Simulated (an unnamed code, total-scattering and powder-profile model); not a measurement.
# A powder scan of BaBe3C

Simulated profile: kinematic lines, pseudo-Voigt shape with a Gaussian part from the instrument and a Lorentzian part 0.9λ/(D cos θ) + 4ε tan θ from the sample; no absorption or asymmetry.

Set-up: X-rays of λ = 0.4592 Å; 2° to 35° in steps of 0.003°; instrument width H² = U tan²θ + V tan θ + W with U = 0.00194, V = -0.000164, W = 0.000198 deg²; strongest peak 3000 counts, Poisson noise, background 1 % of it at low angle. The phase is pure BaBe3C. A made-up structure: cell and coordinates come from a PBE relaxation of a made-up starting structure. Peaks picked from the smoothed scan:

```csv
2θ (°),height,FWHM (°)
6.505,100.0,0.021
9.204,98.0,0.027
11.278,33.4,0.030
13.030,18.4,0.036
14.577,27.4,0.037
15.977,25.3,0.037
18.472,9.3,0.047
19.598,10.3,0.045
20.670,8.4,0.051
21.689,7.5,0.053
22.665,2.8,0.046
23.597,3.3,0.060
24.517,7.8,0.053
26.223,0.9,0.065
27.047,3.4,0.060
27.851,2.8,0.066
28.635,2.0,0.061
29.396,2.1,0.070
30.128,2.1,0.062
30.862,1.3,0.066
32.266,1.3,0.076
32.953,0.9,0.070
33.627,2.5,0.057
34.281,0.8,0.083
```

Picked widths are read at half the prominence, so those of peaks with close neighbours or at the end of the range are artefacts.

**Task.** Index the well-separated peaks and refine the cell.

On cubic axes (1/d² = (h² + k² + l²)/a²) the peaks free of neighbours at other d are 6.505° = 100, 9.204° = 110, 11.278° = 111, 13.030° = 200, 14.577° = 210, 15.977° = 211, 18.472° = 220, 19.598° = 221+300, 20.670° = 310, 21.689° = 311, 22.665° = 222, 23.597° = 320, 24.517° = 321, 26.223° = 400, 27.047° = 410+322, 27.851° = 411+330, 28.635° = 331, 29.396° = 420. Least squares on the picked positions gives a = 4.0476 Å, r.m.s. 0.0040° in 2θ.

The simulation used a = 4.0470 Å in Pm-3m, with microstrain 0.001; 24 lines above 0.2 % of the strongest lie in the range and 24 maxima were picked. The fitted edges miss the true ones by up to 0.0006 Å.

In the true structure no condition holds for general hkl: the lattice is primitive. The space group sets no further condition on zones or rows. Absences alone leave P23, Pm-3, P432, P-43m and Pm-3m; intensities must choose among them.

Run time: 6 s on 4 threads of Arm Neoverse V1, shared host (unnamed code, cell relaxation, PBE, BaBe3C, 5 atoms, k-mesh 6×6×6, cutoff 420 eV).

[Logs are printed without paths, hosts, clocks, repeated set-up lines and the standing remarks that a program may print on its own settings, such as how far it seeks lower states.]

[A formula made up here can match a known compound.]
